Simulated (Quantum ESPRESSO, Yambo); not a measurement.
An input for Quantum ESPRESSO 7.5 (SbSeBr (1T monolayer (Janus))):

```
&control
  calculation = 'nscf'
  prefix = 'x'
  outdir = 'o'
  pseudo_dir = 'pseudo'
/
&system
  ibrav = 0
  nat = 3
  ntyp = 3
  ecutwfc = 104.0
  nbnd = 93
  force_symmorphic = .true.
/
&electrons
  conv_thr = 1e-9
  electron_maxstep = 80
  diago_full_acc = .true.
  diago_thr_init = 5e-6
/
ATOMIC_SPECIES
  Sb 121.76 Sb.upf
  Se 78.971 Se.upf
  Br 79.904 Br.upf
CELL_PARAMETERS angstrom
  4.0798103678 0.0000000000 0.0000000000
  -2.0399051839 3.5332194211 0.0000000000
  0.0000000000 0.0000000000 15.0000000000
ATOMIC_POSITIONS crystal
  Sb 0.0000000000 0.0000000000 0.5078801991
  Se 0.3333333333 0.6666666667 0.6100430358
  Br 0.6666666667 0.3333333333 0.3820767651
K_POINTS automatic
  6 6 1 0 0 0
```

```sh
OMP_NUM_THREADS=1 mpirun -n 4 pw.x -nk 4 -in pw.in > pw.out
```

Question: Estimate wall time and host memory on 4 MPI ranks of Arm Neoverse V2, shared host.

It took 45 s; on shared hardware allow 22 s to 90 s. Peak host memory was 1.3 GiB.

[Paths, hosts, dates, memory and timing lines, banners, echoed tables and standing remarks are left out of the program output.]

[Logs are printed without paths, hosts, clocks, repeated set-up lines and the standing remarks that a program may print on its own settings, such as how far it seeks lower states.]

[Runs of the session that timed out or met a known fault of the program may be left out.]

[Hosts, paths, dates, database ids (printed as entryN), source tags and the programs' standing remarks are cut or masked in the printed files.]
